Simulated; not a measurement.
# ZrGeTe3 (built on the sites of a database entry of ZrPbO3): a soft mode frozen in, part 2 of 2

Wanted: the energy along a soft mode of ZrGeTe3 (built on the sites of a database entry of ZrPbO3) and the structure at the end.

DFT PBEsol, scalar-relativistic, plane waves, PAW.

So far, highest frequency on the path or at a solved wavevector (cm⁻¹): step 2 (response at finite wavevector) 222. Also lowest frequency on the path (cm⁻¹): step 2 -122.

The structure was built from a prototype and need not be the compound's stable phase.

## Step 5: Energy along the mode, all amplitudes (two of the runs are shown above)

An imaginary frequency means negative curvature, so the energy should fall and then rise again as anharmonic terms take over.

Numbers from this step:

| Item | Value |
| --- | --- |
| depth at the lowest point sampled | 150.6 meV/atom |
| largest atomic shift at that point | 0.6 Å |

Table of energy from the parent by largest atomic shift:

| largest atomic shift (Å) | energy from the parent (meV/atom) |
| --- | --- |
| 0.000 | 0 |
| 0.040 | -0.813 |
| 0.080 | -3.25 |
| 0.140 | -9.90 |
| 0.220 | -24.1 |
| 0.320 | -49.6 |
| 0.450 | -92.5 |
| 0.600 | -151 |

Displacement at unit largest shift by atom:

```
atom  x (Å)  y (Å)  z (Å)  size
 Zr1   0.00   0.00   0.13  0.13
 Zr2   0.00   0.00  -0.13  0.13
 Ge3   0.00  -1.00   0.00  1.00
 Ge4   0.00   1.00   0.00  1.00
 Te5   0.00   0.00   0.42  0.42
 Te6   0.00   0.00  -0.42  0.42
 Te7   0.00   0.00   0.00  0.00
 Te8   0.00   0.00   0.00  0.00
 Te9   0.00   0.00   0.00  0.00
Te10   0.00   0.00   0.00  0.00
```

The lowest of the steps tried is the last one, at 0.6 Å, 151 meV/atom below the parent; the bottom of the well need not coincide with a step.

## Step 6: Relaxing from the distorted cell

Starting from the lowest point found, all atoms and the cell are let go, so that strain and other modes of the same symmetry can join in.

input.yaml reads:

```yaml
crystal:
  lattice:
    - [-5.4945053089, 0.0, 0.0]
    - [0.0, -5.4945053089, -5.4945053089]
    - [0.0, -5.4945053089, 5.4945053089]
  atoms:
    - { symbol: Zr, position: [1.0, 0.9930927494, 0.0069072506] }
    - { symbol: Zr, position: [1.0, 0.5069072506, 0.4930927494] }
    - { symbol: Ge, position: [0.5, 0.0546000018, 0.5546000018] }
    - { symbol: Ge, position: [0.5, 0.4453999982, -0.0546000018] }
    - { symbol: Te, position: [0.5, 0.4773130945, 0.5226869055] }
    - { symbol: Te, position: [0.5, 0.0226869055, -0.0226869055] }
    - { symbol: Te, position: [0.0, 0.25, 0.75] }
    - { symbol: Te, position: [0.0, 0.75, 0.25] }
    - { symbol: Te, position: [1.0, 0.75, 0.75] }
    - { symbol: Te, position: [1.0, 0.25, 0.25] }
kpoints:
  mp_grid: { grid: [6, 4, 4] }
hamiltonian:
  xc: pbesol
scf:
  occupations: { method: methfessel_paxton, width: 0.15 }
output:
  forces: true
  stress: true
  eigenvalues: true
relax:
  adjacent_minimum: "off"
  f_tol: 0.002
  max_steps: 120
  cell: { stress_tol: 0.03 }
```

On the command line:

```
$ dft run input.yaml --threads 8 --pin off --max-ram 14336MiB --backend cpu --events-out ev --progress --plain --runs-dir out
```

Numbers of over 12 decimals in the logs are rounded to 6 here.

Log:

```text
[...]
Crystal: 10 atoms, lattice volume = 331.754 Å³
Basis set: ecut = 420 eV, 6455 PW (Γ), exchange–correlation on 80×108×108 points (8 copies of the dense FFT grid, shifted against one another)
Bands: 89, of which v1, the nominal top of the filled ones, is band 74 counted from 1 (73 counted from 0)
Symmetry: 8 space group operations
[...]
k-points: 28 of 96
[...]
SCF iter   1: F=—  HF=-58173.200839 eV  |F-HF|=—  |Δ(HF+E_count)|=         —  Δρ=2.85e-3  dr2=3.46e-2  ethr=1.77e-3  ⟨swp⟩=6.7  Hψ=10005  notcnv=0
[...]
SCF iter   7: F=-58173.193276 eV  HF=-58173.193276 eV  |F-HF|=1.44e-8  |Δ(HF+E_count)|=   1.03e-7  S|Δr|=    0.00e0  Δρ=2.42e-6  dr2=3.12e-8  ethr=6.76e-11  ⟨swp⟩=10.8  Hψ=10974  notcnv=0
SCF 1 converged in 7 iterations: F = -58173.193276 eV  dr2 = 3.12e-8
[...]
relax step   1: F+E_penalty+E_count = -58173.19327588 eV  Δ(F+E_penalty+E_count) = +0.000e0 eV  max|allowed force component| = 1.510e0 eV/Å  Δτ_max = 0.0000 Å  P = +0.476 GPa  Ω = 331.754 Å³  (7 SCF iters, dr2 threshold 1.00e-7 eV, accepted)
Crystal: 10 atoms, lattice volume = 338.639 Å³
Basis set: ecut = 420 eV, 6587 PW (Γ), exchange–correlation on 80×108×108 points (8 copies of the dense FFT grid, shifted against one another)
[...]
SCF iter   7: F=-58174.184232 eV  HF=-58174.184233 eV  |F-HF|=2.60e-7  |Δ(HF+E_count)|=   3.52e-7  S|Δr|=    0.00e0  Δρ=5.98e-6  dr2=3.26e-7  ethr=6.76e-10  ⟨swp⟩=9.4  Hψ=10440  notcnv=0
SCF 2 converged in 7 iterations: F = -58174.184232 eV  dr2 = 3.26e-7
relax step   2: F+E_penalty+E_count = -58174.18423246 eV  Δ(F+E_penalty+E_count) = -9.910e-1 eV  max|allowed force component| = 1.470e0 eV/Å  Δτ_max = 0.1949 Å  P = +0.015 GPa  Ω = 338.639 Å³  energy of the carried Pulay correction = -9.865e-4 eV  (7 SCF iters, dr2 threshold 1.00e-6 eV, accepted)
Crystal: 10 atoms, lattice volume = 339.305 Å³
Basis set: ecut = 420 eV, 6607 PW (Γ), exchange–correlation on 80×108×108 points (8 copies of the dense FFT grid, shifted against one another)
[...]
SCF iter   7: F=-58174.958678 eV  HF=-58174.958678 eV  |F-HF|=6.31e-8  |Δ(HF+E_count)|=   6.86e-7  S|Δr|=    0.00e0  Δρ=6.73e-6  dr2=1.68e-7  ethr=6.76e-10  ⟨swp⟩=10.9  Hψ=11006  notcnv=0
SCF 3 converged in 7 iterations: F = -58174.958678 eV  dr2 = 1.68e-7
relax step   3: F+E_penalty+E_count = -58174.95867800 eV  Δ(F+E_penalty+E_count) = -7.744e-1 eV  max|allowed force component| = 6.158e-1 eV/Å  Δτ_max = 0.1937 Å  P = +1.194 GPa  Ω = 339.305 Å³  energy of the carried Pulay correction = -1.081e-3 eV  (7 SCF iters, dr2 threshold 1.00e-6 eV, accepted)
[... from here on, the SCF cycles and remarks between the steps are left out ...]
relax step   4: F+E_penalty+E_count = -58175.00645885 eV  Δ(F+E_penalty+E_count) = -4.778e-2 eV  max|allowed force component| = 1.134e0 eV/Å  Δτ_max = 0.1918 Å  P = +0.284 GPa  Ω = 357.481 Å³  energy of the carried Pulay correction = -3.585e-3 eV  (8 SCF iters, dr2 threshold 1.00e-6 eV, accepted)
relax step   5: F+E_penalty+E_count = -58175.15754025 eV  Δ(F+E_penalty+E_count) = -1.511e-1 eV  max|allowed force component| = 2.664e-1 eV/Å  Δτ_max = 0.1387 Å  P = -0.721 GPa  Ω = 357.307 Å³  energy of the carried Pulay correction = -3.562e-3 eV  (6 SCF iters, dr2 threshold 1.00e-6 eV, accepted)
relax step   6: F+E_penalty+E_count = -58175.18232174 eV  Δ(F+E_penalty+E_count) = -2.478e-2 eV  max|allowed force component| = 1.005e-1 eV/Å  Δτ_max = 0.0343 Å  P = +0.111 GPa  Ω = 352.249 Å³  energy of the carried Pulay correction = -2.878e-3 eV  (6 SCF iters, dr2 threshold 1.00e-6 eV, accepted)
relax step   7: F+E_penalty+E_count = -58175.18506626 eV  Δ(F+E_penalty+E_count) = -2.745e-3 eV  max|allowed force component| = 5.049e-2 eV/Å  Δτ_max = 0.0090 Å  P = +0.139 GPa  Ω = 351.928 Å³  energy of the carried Pulay correction = -2.834e-3 eV  (5 SCF iters, dr2 threshold 6.31e-7 eV, accepted)
relax step   8: F+E_penalty+E_count = -58175.18821509 eV  Δ(F+E_penalty+E_count) = -3.149e-3 eV  max|allowed force component| = 1.945e-2 eV/Å  Δτ_max = 0.0220 Å  P = -0.026 GPa  Ω = 353.780 Å³  energy of the carried Pulay correction = -3.086e-3 eV  (5 SCF iters, dr2 threshold 2.65e-7 eV, accepted)
relax step   9: F+E_penalty+E_count = -58175.18856644 eV  Δ(F+E_penalty+E_count) = -3.513e-4 eV  max|allowed force component| = 1.300e-2 eV/Å  Δτ_max = 0.0079 Å  P = -0.007 GPa  Ω = 353.685 Å³  energy of the carried Pulay correction = -3.073e-3 eV  (6 SCF iters, dr2 threshold 2.36e-8 eV, accepted)
relax step  10: F+E_penalty+E_count = -58175.18867155 eV  Δ(F+E_penalty+E_count) = -1.051e-4 eV  max|allowed force component| = 2.151e-3 eV/Å  Δτ_max = 0.0071 Å  P = +0.001 GPa  Ω = 353.602 Å³  energy of the carried Pulay correction = -3.062e-3 eV  (6 SCF iters, dr2 threshold 1.06e-8 eV, accepted)
relax step  11: F+E_penalty+E_count = -58175.18867160 eV  Δ(F+E_penalty+E_count) = -5.891e-8 eV  max|allowed force component| = 4.111e-4 eV/Å  Δτ_max = 0.0012 Å  P = +0.000 GPa  Ω = 353.623 Å³  energy of the carried Pulay correction = -3.065e-3 eV  (6 SCF iters, dr2 threshold 2.89e-10 eV, accepted)
[...]
SCF iter   9: F=-58175.191789 eV  HF=-58175.191789 eV  |F-HF|=1.46e-11  |Δ(HF+E_count)|=  2.91e-11  S|Δr|=    0.00e0  Δρ=3.08e-8  dr2=6.38e-12  ethr=1.00e-12  ⟨swp⟩=4.0  Hψ=7609  notcnv=0
SCF 12 converged in 9 iterations: F = -58175.191789 eV  dr2 = 6.38e-12
relax step  12: F+E_penalty+E_count = -58175.19178903 eV  Δ(F+E_penalty+E_count) = -3.117e-3 eV  max|allowed force component| = 6.008e-4 eV/Å  Δτ_max = 0.0000 Å  P = +0.000 GPa  Ω = 353.623 Å³  stress off target by 2.39e-3 GPa  SCF on the basis re-selected at this cell (its energy is not comparable with the rows above)  (9 SCF iters)
basis re-selected at this cell: Δ(F+E_penalty+E_count) = -3.117e-3 eV, ΔP = -0.000 GPa vs the last step (what re-selecting the basis moved, of the pressure what is left beyond the Pulay correction that the steps carried, after the strain that the cell walked since its last selection, with what the two solves' SCF thresholds leave and, on support functions, any second-order correction that the steps lacked; it is no m [...]
SCF converged after 9 iterations
[...]
Free energy (F): -58175.191789 eV
[...]
Internal energy: -58175.190767 eV  (E = F + TS)
E sigma→0 (E₀):  -58175.191533 eV
Entropy (-TS):   -0.001022 eV (-0.102 meV/atom)
Fermi energy:    6.881325 eV
[...]
--- Forces (eV/Å), atoms counted from 1 ---
  atom   1  Zr     0.00000000     0.00000000    -0.00060076
  atom   2  Zr     0.00000000    -0.00000000     0.00060076
  atom   3  Ge     0.00000000     0.00001240     0.00000000
  atom   4  Ge     0.00000000    -0.00001240    -0.00000000
  atom   5  Te     0.00000000     0.00000000    -0.00007911
  atom   6  Te     0.00000000    -0.00000000     0.00007911
  atom   7  Te     0.00000000     0.00000000     0.00000000
  atom   8  Te     0.00000000     0.00000000     0.00000000
  atom   9  Te    -0.00000000     0.00000000     0.00000000
  atom  10  Te    -0.00000000    -0.00000000     0.00000000
  max |Σ_I F_I| component: 9.49e-20 eV/Å
--- Stress (GPa, compression-positive) ---
       -0.002389      -0.000000      -0.000000
       -0.000000       0.000865      -0.000000
       -0.000000      -0.000000       0.001714
  P = ⅓ Tr σ = 0.0001 GPa (0.001 kbar)
--- Band table (eV; the first three rows and the last of 28) ---
  k-point 0: bands = [... 70 lower, 6.5806, 6.5854, 6.6257, 6.8443, 7.1181, 7.3087, 7.3318, 7.4453, ... 11 higher]
  k-point 1: bands = [... 70 lower, 6.0364, 6.0423, 6.4549, 6.8539, 7.0914, 7.4863, 7.6130, 7.8027, ... 11 higher]
  k-point 2: bands = [... 70 lower, 5.6485, 5.7735, 6.3839, 6.4420, 7.2789, 7.5073, 7.6702, 8.2137, ... 11 higher]
  k-point 27: bands = [... 70 lower, 5.3691, 5.3883, 6.3447, 6.9288, 7.3568, 7.3591, 7.5552, 7.8150, ... 11 higher]
--- Relaxed structure (11 steps of the walk, 11 accepted, 1 SCFs on fresh bases) ---
  F+E_penalty+E_count = -58175.19178903 eV   max|allowed force component| = 6.008e-4 eV/Å   (the final SCF, on the basis selected at the relaxed cell)
  cell:  # Å, volume = 353.6229 Å³
    - [-5.539731, 0.0, 0.0]
    - [0.0, -5.531572, -5.769966]
    - [0.0, -5.531572, 5.769966]
  atoms:
    - { symbol: Zr, position: [1.0, 0.984156, 0.015844] }
    - { symbol: Zr, position: [1.0, 0.515844, 0.484156] }
    - { symbol: Ge, position: [0.5, 0.112017, 0.612017] }
    - { symbol: Ge, position: [0.5, 0.387983, -0.112017] }
    - { symbol: Te, position: [0.5, 0.451673, 0.548327] }
    - { symbol: Te, position: [0.5, 0.048327, -0.048327] }
    - { symbol: Te, position: [0, 0.250000, 0.75] }
    - { symbol: Te, position: [0, 0.75, 0.250000] }
    - { symbol: Te, position: [1.0, 0.750000, 0.750000] }
    - { symbol: Te, position: [1.0, 0.250000, 0.250000] }
```

Elapsed: 93 s, on 8 threads of Arm Neoverse V2, shared host; peak memory 2 GiB.

Relaxation path:

```
step  energy less that of the first step (eV)  largest force component (eV/Å)  pressure (GPa)  volume (Å³)
   1                                   0.0000                          1.5102            0.48       331.75
   2                                  -0.9910                          1.4695            0.02       338.64
   3                                  -1.7654                          0.6158            1.19       339.30
   4                                  -1.8132                          1.1341            0.28       357.48
   5                                  -1.9643                          0.2664           -0.72       357.31
   6                                  -1.9890                          0.1005            0.11       352.25
   7                                  -1.9918                          0.0505            0.14       351.93
   8                                  -1.9949                          0.0195           -0.03       353.78
   9                                  -1.9953                          0.0130           -0.01       353.68
  10                                  -1.9954                          0.0022            0.00       353.60
  11                                  -1.9954                          0.0004            0.00       353.62
 12*                                  -1.9985                          0.0006            0.00       353.62
```

Relaxation steps marked * repeat the geometry before them on a plane-wave basis chosen anew for their cell, so energy and pressure can jump there.

The run keeps the 8 symmetry operations that it works with, so distortions that break them were not tested.

```csv
"conventional cell, symmetrised",before,after,change
a (Å),10.989,11.063,+0.7 %
b (Å),10.989,11.540,+5.0 %
c (Å),5.495,5.540,+0.8 %
volume (Å³/atom),33.18,35.36,+6.6 %
```

The atoms that moved most (Å, as changes of fractional coordinates times the final cell):

```csv
atom,dx,dy,dz,length
Ge4,0.000,0.635,0.000,0.635
Ge3,0.000,-0.635,0.000,0.635
Te5,0.000,0.000,0.296,0.296
Te6,0.000,0.000,-0.296,0.296
Zr1,0.000,0.000,0.103,0.103
Zr2,0.000,0.000,-0.103,0.103
```

The relaxed structure:

```xyz
10
Lattice="-5.5397 0.0000 0.0000 0.0000 -5.5316 -5.7700 0.0000 -5.5316 5.7700" Properties=species:S:1:pos:R:3 pbc="T T T"
Zr   -5.5397   -5.5316   -5.5871
Zr   -5.5397   -5.5316   -0.1828
Ge   -2.7699   -4.0050    2.8850
Ge   -2.7699   -1.5265   -2.8850
Te   -2.7699   -5.5316    0.5577
Te   -2.7699    0.0000   -0.5577
Te    0.0000   -5.5316    2.8850
Te    0.0000   -5.5316   -2.8850
Te   -5.5397   -8.2974    0.0000
Te   -5.5397   -2.7658    0.0000
```

Numbers from this step:

```
pressure        : 6.31e-5 GPa
volume per atom : 35.36 Å³
```

The distorted start has space group Cmmm; the relaxation ends in Cmmm.

## Step 7: Results

```
unstable mode of the parent                                                      : q = (0, -0.5, -0.5), 122i cm⁻¹
depth at the lowest point sampled                                                : 151 meV/atom
largest atomic shift at that point                                               : 0.6 Å
space group reached (within 0.01 Å)                                              : Cmmm
energy gained over the parent (first relaxation, on the mesh of the frozen mode) : 350 meV/atom
volume per atom, phase reached                                                   : 35.4 Å³
```

Along this mode the structure falls into Cmmm, 350 meV/atom below the parent. At the parent's cell the well is 150.6 meV/atom deep on the steps tried, with its lowest point at a shift of 0.6 Å. That is the last step tried, so the steps alone don't bracket the bottom of the well. Relaxing atoms and cell changes the gain by +199.85 meV/atom against the lowest step (energies at zero smearing). The modes of the phase reached were not computed on this path. Of the 6 patterns followed to their end from this parent, this one ends 118 meV/atom above the lowest, R3m. Another end point lies within 1 meV/atom; how such a difference moves with mesh and cutoff was not tested. Each path keeps the symmetry of its pattern, so a lower phase may lie along a pattern not tried. With no gap, or one that is small against the smearing, the frequencies hang on the k mesh and the smearing, most of all near Kohn anomalies. Spin-orbit coupling is left out, which can matter for the heavy elements here. A phonon run warned that its eigensolver left some bands unconverged in a pass. The starting cell was built on a prototype and not taken from a measurement, so the phase need not exist.

[Logs are printed without paths, hosts, clocks, repeated set-up lines and the standing remarks that a program may print on its own settings, such as how far it seeks lower states.]

[Hosts, paths, dates, database ids (printed as entryN), source tags and the programs' standing remarks are cut or masked in the printed files.]
